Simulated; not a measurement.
# Photoemission of amorphous SiO, part 4 of 7

Wanted: XPS lines and valence band of amorphous SiO, from a random start taken through short hot and cool dynamics.

DFT, PBE, plane-wave PAW, scalar-relativistic; PAW set soft_1.

So far. Step 4 (Dynamics at 1870 K): Beyond half the shortest lattice vector, 4.5 Å, g(r) counts periodic images.

**5. Dynamics at 300 K**

A short run with the thermostat set to 300 K, starting from rest and too brief to equilibrate, lets it settle further; the cutoff and mesh are cut down, since only a plausible structure is wanted.

The input, input.yaml:

```yaml
crystal:
  lattice:
    - [8.9421172301, 0.0, 0.0]
    - [0.0, 8.9421172301, 0.0]
    - [0.0, 0.0, 8.9421172301]
  atoms:
    - { symbol: Si, position: [0.5351888492, 1.0345935218, 0.5429363579] }
    - { symbol: Si, position: [0.4277620185, 0.2551975066, 0.3388400611] }
    - { symbol: Si, position: [0.6180468385, 0.0972477825, -0.0899296026] }
    - { symbol: Si, position: [0.8141604966, 0.8107174425, 0.0007652564] }
    - { symbol: Si, position: [0.8237795431, 0.2400010583, 0.2092461716] }
    - { symbol: Si, position: [0.8586984259, 0.0468394279, 0.8881079478] }
    - { symbol: Si, position: [0.6378237014, 1.3007374803, 0.0456960578] }
    - { symbol: Si, position: [1.0770432533, 1.2736214414, -0.0409779684] }
    - { symbol: Si, position: [0.5867372644, 0.6241534925, 0.0466645833] }
    - { symbol: Si, position: [0.6483422655, 0.3368673983, 0.7361441221] }
    - { symbol: Si, position: [0.0732031006, 0.4949006347, 0.6416827088] }
    - { symbol: Si, position: [0.3499348636, 0.7878183746, 0.3241742818] }
    - { symbol: Si, position: [0.4814416138, 0.877421588, 0.9385700104] }
    - { symbol: Si, position: [1.2237075159, 0.9916332807, 0.8233419427] }
    - { symbol: Si, position: [0.8708508664, 0.7002024595, 0.5167272242] }
    - { symbol: Si, position: [-0.1410974098, -0.0252098405, 0.4174306227] }
    - { symbol: Si, position: [0.5584145231, 0.6609644606, 0.6428158064] }
    - { symbol: Si, position: [0.366768742, 0.4862621363, 0.4038439817] }
    - { symbol: Si, position: [-0.0175620681, 0.82823724, -0.1688229106] }
    - { symbol: Si, position: [0.1909608786, 1.0414591686, 0.4805601955] }
    - { symbol: Si, position: [0.8138872631, 0.4082561596, 0.5124179827] }
    - { symbol: O, position: [0.9245172322, 0.2052199683, -0.1241050934] }
    - { symbol: O, position: [0.0803475069, 0.4342322228, 0.8372616743] }
    - { symbol: O, position: [0.8150819634, 0.0496374017, 0.225279114] }
    - { symbol: O, position: [0.2475719344, 0.5128032874, 0.5579822232] }
    - { symbol: O, position: [-0.0060817758, 0.6650024984, 0.6741774081] }
    - { symbol: O, position: [0.2696909012, 1.1576204851, 0.3481951715] }
    - { symbol: O, position: [0.5580839729, 0.4882711499, 0.7235312228] }
    - { symbol: O, position: [-0.0109232267, 0.2892030994, 0.1178950441] }
    - { symbol: O, position: [0.0134829706, 1.0709109517, 0.4716540862] }
    - { symbol: O, position: [0.1950058391, 0.8668866896, 0.3927721775] }
    - { symbol: O, position: [0.566474854, 0.1729695132, 0.7167186959] }
    - { symbol: O, position: [0.4828176865, 0.6344754682, 0.4910989207] }
    - { symbol: O, position: [0.2049259171, 1.0591835744, 0.6594152775] }
    - { symbol: O, position: [0.4702417111, 1.2729766849, 0.1637684885] }
    - { symbol: O, position: [0.5522799289, 0.1533802528, 0.410822568] }
    - { symbol: O, position: [0.736247854, 1.0175689513, 0.5318751765] }
    - { symbol: O, position: [-0.1549472164, 0.2822375873, 0.3900054577] }
    - { symbol: O, position: [0.7345398321, 0.6831085847, 0.1630957063] }
    - { symbol: O, position: [0.4854322687, 0.7382646905, 0.7926060874] }
    - { symbol: O, position: [0.729746481, 0.7325139849, 0.6153846387] }
    - { symbol: O, position: [1.1908802013, 1.1413906805, 0.9238515609] }
kpoints:
  mp_grid: { grid: [1, 1, 1] }
scf:
  occupations: { method: fermi_dirac, width: 0.1 }
  n_extra_bands: 27
hamiltonian:
  xc: pbe
  pseudopotentials: { kind: paw, paw: { folder: soft_1 } }
output:
  forces: true
basis:
  ecutwfc: 320
md:
  timestep: 1.5
  n_steps: 264
  ensemble: nvt_langevin
  temperature: 300
  seed: 2
```

Command:

```bash
$ dft run input.yaml --threads 8 --pin off --max-ram 23552MiB --backend cpu --events-out ev --progress --plain --runs-dir out
```

Numbers of over 12 decimals in the logs are rounded to 6 here.

Output:

```text
[...]
Crystal: 42 atoms, lattice volume = 715.025 Å³
Basis set: ecut = 320 eV, 9315 PW (Γ), exchange–correlation on 108×108×108 points (8 copies of the dense FFT grid, shifted against one another)
Bands: 132, of which v1, the nominal top of the filled ones, is band 105 counted from 1 (104 counted from 0)
Symmetry: 1 space group operations
k-points: 1
[...]
SCF iter   1: F=—  HF=-25286.994180 eV  |F-HF|=—  |Δ(HF+E_count)|=         —  Δρ=7.04e-2  dr2=7.24e1  ethr=3.10e-3  ⟨swp⟩=10.0  Hψ=772  notcnv=0  defer=5
[...]
SCF iter  14: F=-25270.124670 eV  HF=-25270.124670 eV  |F-HF|=5.63e-9  |Δ(HF+E_count)|=   4.72e-8  Δρ=1.66e-6  dr2=2.04e-8  ethr=2.00e-11  ⟨swp⟩=5.0  Hψ=468  notcnv=0
SCF 1 converged in 14 iterations: F = -25270.124670 eV  dr2 = 2.04e-8
[...]
md step     0: t =     0.00 fs  T =     0.0 K  F+E_penalty+E_count = -25270.12467017 eV  E_kin = 0.000000 eV  (14 SCF iters)
[...]
SCF iter   8: F=-25270.313002 eV  HF=-25270.313002 eV  |F-HF|=2.59e-9  |Δ(HF+E_count)|=   1.68e-8  Δρ=9.30e-7  dr2=7.46e-9  ethr=2.00e-11  ⟨swp⟩=4.0  Hψ=433  notcnv=0
SCF 2 converged in 8 iterations: F = -25270.313002 eV  dr2 = 7.46e-9
md step     1: t =     1.50 fs  T =    47.2 K  F+E_penalty+E_count = -25270.31300216 eV  E_kin = 0.256163 eV  (8 SCF iters)
[...]
SCF iter   8: F=-25270.826416 eV  HF=-25270.826416 eV  |F-HF|=1.95e-8  |Δ(HF+E_count)|=   9.54e-8  Δρ=2.22e-6  dr2=4.14e-8  ethr=2.00e-11  ⟨swp⟩=4.0  Hψ=565  notcnv=0
SCF 3 converged in 8 iterations: F = -25270.826416 eV  dr2 = 4.14e-8
md step     2: t =     3.00 fs  T =   155.1 K  F+E_penalty+E_count = -25270.82641579 eV  E_kin = 0.841840 eV  (8 SCF iters)
[... from here on, the SCF cycles and remarks between the steps are left out ...]
md step     3: t =     4.50 fs  T =   277.5 K  F+E_penalty+E_count = -25271.52933008 eV  E_kin = 1.506729 eV  (9 SCF iters)
md step     4: t =     6.00 fs  T =   400.9 K  F+E_penalty+E_count = -25272.29031684 eV  E_kin = 2.176510 eV  (9 SCF iters)
md step     5: t =     7.50 fs  T =   524.6 K  F+E_penalty+E_count = -25273.03096246 eV  E_kin = 2.847770 eV  (7 SCF iters)
md step     6: t =     9.00 fs  T =   630.2 K  F+E_penalty+E_count = -25273.69761359 eV  E_kin = 3.421172 eV  (6 SCF iters)
md step     7: t =    10.50 fs  T =   729.9 K  F+E_penalty+E_count = -25274.25771418 eV  E_kin = 3.962357 eV  (7 SCF iters)
md step     8: t =    12.00 fs  T =   823.7 K  F+E_penalty+E_count = -25274.70120015 eV  E_kin = 4.471718 eV  (7 SCF iters)
md step     9: t =    13.50 fs  T =   912.7 K  F+E_penalty+E_count = -25275.03231039 eV  E_kin = 4.954849 eV  (7 SCF iters)
md step    10: t =    15.00 fs  T =   937.7 K  F+E_penalty+E_count = -25275.25940753 eV  E_kin = 5.090447 eV  (9 SCF iters)
md step    11: t =    16.50 fs  T =   966.6 K  F+E_penalty+E_count = -25275.41453077 eV  E_kin = 5.247815 eV  (6 SCF iters)
md step    12: t =    18.00 fs  T =   964.9 K  F+E_penalty+E_count = -25275.52876799 eV  E_kin = 5.238277 eV  (7 SCF iters)
md step    13: t =    19.50 fs  T =   982.9 K  F+E_penalty+E_count = -25275.62376255 eV  E_kin = 5.336132 eV  (6 SCF iters)
md step    14: t =    21.00 fs  T =   974.5 K  F+E_penalty+E_count = -25275.71750843 eV  E_kin = 5.290570 eV  (7 SCF iters)
md step    15: t =    22.50 fs  T =   980.7 K  F+E_penalty+E_count = -25275.83536565 eV  E_kin = 5.323922 eV  (7 SCF iters)
md step    16: t =    24.00 fs  T =   982.6 K  F+E_penalty+E_count = -25275.97684346 eV  E_kin = 5.334331 eV  (7 SCF iters)
md step    17: t =    25.50 fs  T =  1024.1 K  F+E_penalty+E_count = -25276.14896287 eV  E_kin = 5.559770 eV  (6 SCF iters)
md step    18: t =    27.00 fs  T =  1015.2 K  F+E_penalty+E_count = -25276.33309246 eV  E_kin = 5.511200 eV  (6 SCF iters)
md step    19: t =    28.50 fs  T =  1018.9 K  F+E_penalty+E_count = -25276.48038648 eV  E_kin = 5.531600 eV  (7 SCF iters)
md step    20: t =    30.00 fs  T =  1021.6 K  F+E_penalty+E_count = -25276.54953472 eV  E_kin = 5.546410 eV  (9 SCF iters)
md step    21: t =    31.50 fs  T =   987.5 K  F+E_penalty+E_count = -25276.52367035 eV  E_kin = 5.360960 eV  (6 SCF iters)
md step    22: t =    33.00 fs  T =   937.1 K  F+E_penalty+E_count = -25276.41501883 eV  E_kin = 5.087202 eV  (7 SCF iters)
md step    23: t =    34.50 fs  T =   898.2 K  F+E_penalty+E_count = -25276.26929406 eV  E_kin = 4.876323 eV  (7 SCF iters)
md step    24: t =    36.00 fs  T =   868.4 K  F+E_penalty+E_count = -25276.13820008 eV  E_kin = 4.714422 eV  (7 SCF iters)
md step    25: t =    37.50 fs  T =   811.7 K  F+E_penalty+E_count = -25276.04962048 eV  E_kin = 4.406833 eV  (7 SCF iters)
md step    26: t =    39.00 fs  T =   760.8 K  F+E_penalty+E_count = -25276.01596083 eV  E_kin = 4.130358 eV  (7 SCF iters)
md step    27: t =    40.50 fs  T =   737.2 K  F+E_penalty+E_count = -25276.03006448 eV  E_kin = 4.002363 eV  (7 SCF iters)
md step    28: t =    42.00 fs  T =   727.0 K  F+E_penalty+E_count = -25276.06524223 eV  E_kin = 3.946857 eV  (7 SCF iters)
md step    29: t =    43.50 fs  T =   696.7 K  F+E_penalty+E_count = -25276.09908484 eV  E_kin = 3.782449 eV  (6 SCF iters)
md step    30: t =    45.00 fs  T =   712.2 K  F+E_penalty+E_count = -25276.12423306 eV  E_kin = 3.866508 eV  (10 SCF iters)
md step    31: t =    46.50 fs  T =   677.2 K  F+E_penalty+E_count = -25276.12897697 eV  E_kin = 3.676358 eV  (7 SCF iters)
md step    32: t =    48.00 fs  T =   668.3 K  F+E_penalty+E_count = -25276.12372836 eV  E_kin = 3.628196 eV  (7 SCF iters)
md step    33: t =    49.50 fs  T =   661.0 K  F+E_penalty+E_count = -25276.11949762 eV  E_kin = 3.588702 eV  (7 SCF iters)
md step    34: t =    51.00 fs  T =   663.3 K  F+E_penalty+E_count = -25276.11294452 eV  E_kin = 3.600792 eV  (7 SCF iters)
md step    35: t =    52.50 fs  T =   654.8 K  F+E_penalty+E_count = -25276.11083343 eV  E_kin = 3.554782 eV  (7 SCF iters)
md step    36: t =    54.00 fs  T =   646.7 K  F+E_penalty+E_count = -25276.12024780 eV  E_kin = 3.510935 eV  (7 SCF iters)
md step    37: t =    55.50 fs  T =   627.5 K  F+E_penalty+E_count = -25276.13357975 eV  E_kin = 3.406865 eV  (7 SCF iters)
md step    38: t =    57.00 fs  T =   629.8 K  F+E_penalty+E_count = -25276.16000957 eV  E_kin = 3.419257 eV  (6 SCF iters)
md step    39: t =    58.50 fs  T =   614.4 K  F+E_penalty+E_count = -25276.20954212 eV  E_kin = 3.335259 eV  (7 SCF iters)
[...]
md step    63: t =    94.50 fs  T =   546.2 K  F+E_penalty+E_count = -25276.89015432 eV  E_kin = 2.965085 eV  (7 SCF iters)
md step    64: t =    96.00 fs  T =   559.8 K  F+E_penalty+E_count = -25276.93356169 eV  E_kin = 3.039119 eV  (7 SCF iters)
md step    65: t =    97.50 fs  T =   540.4 K  F+E_penalty+E_count = -25276.97093031 eV  E_kin = 2.933518 eV  (7 SCF iters)
md step    66: t =    99.00 fs  T =   536.7 K  F+E_penalty+E_count = -25277.00212669 eV  E_kin = 2.913884 eV  (6 SCF iters)
md step    67: t =   100.50 fs  T =   539.2 K  F+E_penalty+E_count = -25277.03242281 eV  E_kin = 2.927216 eV  (6 SCF iters)
md step    68: t =   102.00 fs  T =   544.7 K  F+E_penalty+E_count = -25277.06000342 eV  E_kin = 2.957357 eV  (7 SCF iters)
md step    69: t =   103.50 fs  T =   552.9 K  F+E_penalty+E_count = -25277.08286442 eV  E_kin = 3.001487 eV  (6 SCF iters)
md step    70: t =   105.00 fs  T =   549.1 K  F+E_penalty+E_count = -25277.10024675 eV  E_kin = 2.980996 eV  (9 SCF iters)
md step    71: t =   106.50 fs  T =   543.8 K  F+E_penalty+E_count = -25277.11049115 eV  E_kin = 2.952061 eV  (7 SCF iters)
md step    72: t =   108.00 fs  T =   539.3 K  F+E_penalty+E_count = -25277.11341808 eV  E_kin = 2.928044 eV  (6 SCF iters)
md step    73: t =   109.50 fs  T =   536.2 K  F+E_penalty+E_count = -25277.10905602 eV  E_kin = 2.910894 eV  (7 SCF iters)
md step    74: t =   111.00 fs  T =   535.3 K  F+E_penalty+E_count = -25277.10095556 eV  E_kin = 2.906076 eV  (7 SCF iters)
SCF iter   1: F=—  HF=-25277.095209 eV  |F-HF|=—  |Δ(HF+E_count)|=         —  Δρ=2.04e-4  dr2=2.19e-4  ethr=1.63e-6  ⟨swp⟩=4.0  Hψ=380  notcnv=0  defer=9
[...]
SCF iter   6: F=-25277.095512 eV  HF=-25277.095512 eV  |F-HF|=7.35e-10  |Δ(HF+E_count)|=   8.22e-9  Δρ=1.62e-6  dr2=1.98e-8  ethr=2.00e-11  ⟨swp⟩=5.0  Hψ=448  notcnv=0
SCF 76 converged in 6 iterations: F = -25277.095512 eV  dr2 = 1.98e-8
md step    75: t =   112.50 f
```

The job ended after 3.5 min (8 threads of Arm Neoverse V2, shared host; peak memory 0.45 GiB).

Rows from the run:

```tsv
time (fs)	T (K)	potential (meV/atom)
0.0	0	0.0
27.0	1015	-147.8
52.5	655	-142.5
79.5	591	-163.1
105.0	549	-166.1
132.0	460	-173.1
159.0	461	-187.9
184.5	527	-198.9
211.5	402	-190.7
237.0	475	-204.0
264.0	398	-198.6
291.0	372	-200.9
316.5	336	-202.8
343.5	376	-205.6
369.0	301	-205.8
396.0	293	-203.8
```

Mean square displacement at the end: Si 0.17 Å², O 0.20 Å².

The pair distribution g(r) has structure finer than the step of the table below, so its rows give means over 0.25 Å, whole bins alone (the curve runs from 0.0375 to 5.96 Å). Peaks (Å: height): Si–Si 2.513: 3.68, 3.112: 1.69, 3.712: 1.09, 4.688: 1.80, 4.987: 1.47, 5.287: 1.72, 5.887: 1.38; Si–O 1.688: 12.5, 3.412: 2.22; O–O 2.737: 4.82, 3.112: 1.24, 4.088: 1.57, 5.062: 1.54, 5.737: 1.37.

From the last frames. Table of pair distribution g(r) by r; means over each step:

```tsv
r (Å)	Si–Si	Si–O	O–O
1.25	0	0	0
1.50	0	1.88	0
1.75	0	5.50	0
2.00	0	0.610	0
2.25	1.06	0.0215	0.0109
2.50	1.96	0.00682	2.02
2.75	0.460	0.0893	3.14
3.00	1.46	0.634	0.811
3.25	1.20	1.07	0.626
3.50	0.548	1.79	0.669
3.75	0.721	1.39	0.723
4.00	0.757	1.03	0.978
4.25	0.971	1.20	1.11
4.50	1.06	0.794	0.902
4.75	1.37	0.745	1.15
5.00	1.26	0.905	1.32
5.25	1.15	1.02	0.921
5.50	0.903	1.19	0.850
5.75	1.00	1.23	0.964
```

Beyond half the shortest lattice vector, 4.5 Å, g(r) counts periodic images.

This step gave:

* free energy: -25278.6848 eV
* energy at zero smearing: -25278.6754 eV
* smearing term TS: 0.01872 eV
* Fermi energy: 4.592 eV
* gap by band count: 1.007 eV

(Part 4 of 7 ends here.)

[Logs are printed without paths, hosts, clocks, repeated set-up lines and the standing remarks that a program may print on its own settings, such as how far it seeks lower states.]

[Hosts, paths, dates, database ids (printed as entryN), source tags and the programs' standing remarks are cut or masked in the printed files.]

[Maps of the electrostatic potential energy from the program leave out the sawtooth potential of an applied field or a dipole correction, so their vacuum need not be flat; work functions include it.]
